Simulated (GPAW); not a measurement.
Records of electronic-structure calculations.

```xyz
8
Lattice="2.880 0.000 0.000 0.000 2.880 0.000 0.000 0.000 26.080" Properties=species:S:1:pos:R:3 subject="A 8-layer slab of Cr(100): simulated STM images" method="GPAW, PAW setups; slab in vacuum (and 1 further level or step)" program="GPAW 26.7.0" settings_of_one_run="mode pw, cutoff 400 eV, PBE, k mesh (11, 11), fermi-dirac smearing, smearing width 0.1 eV, nbands 160, dipole on, probe 5.8 Å, height 4 Å, STM (-1, 1) V, collinear spin, starting moments 2 -2 2 -2 2 -2 2 -2 μB" cost="2 runs, 64 min in all on 1 thread of Arm Neoverse V2, shared host (the runs of this entry)" notes="The images are of Tersoff-Hamann type: an s-wave tip, no tip-sample forces, heights closer than in a microscope. One magnetic start was tried; another order may lie lower. The in-plane lattice was kept as typed, which isn’t the functional’s own and leaves some strain; spin-orbit coupling and temperature are left out." work_function_upper_and_lower_face="3.712 and 3.696 eV" dipole_along_the_normal="4.1e-4 e Å, near the numerical noise" corrugation_at_minus_1_v="0.0119 Å" corrugation_at_1_v="0.0436 Å"
Cr    1.440    1.440    8.000
Cr    0.000    0.000    9.440
Cr    1.440    1.440   10.880
Cr    0.000    0.000   12.320
Cr    1.440    1.440   13.766
Cr    0.000    0.000   15.185
Cr    1.440    1.440   16.679
Cr    0.000    0.000   18.036
```

[Logs are printed without paths, hosts, clocks, repeated set-up lines and the standing remarks that a program may print on its own settings, such as how far it seeks lower states.]

[Hosts, paths, dates, database ids (printed as entryN), source tags and the programs' standing remarks are cut or masked in the printed files.]
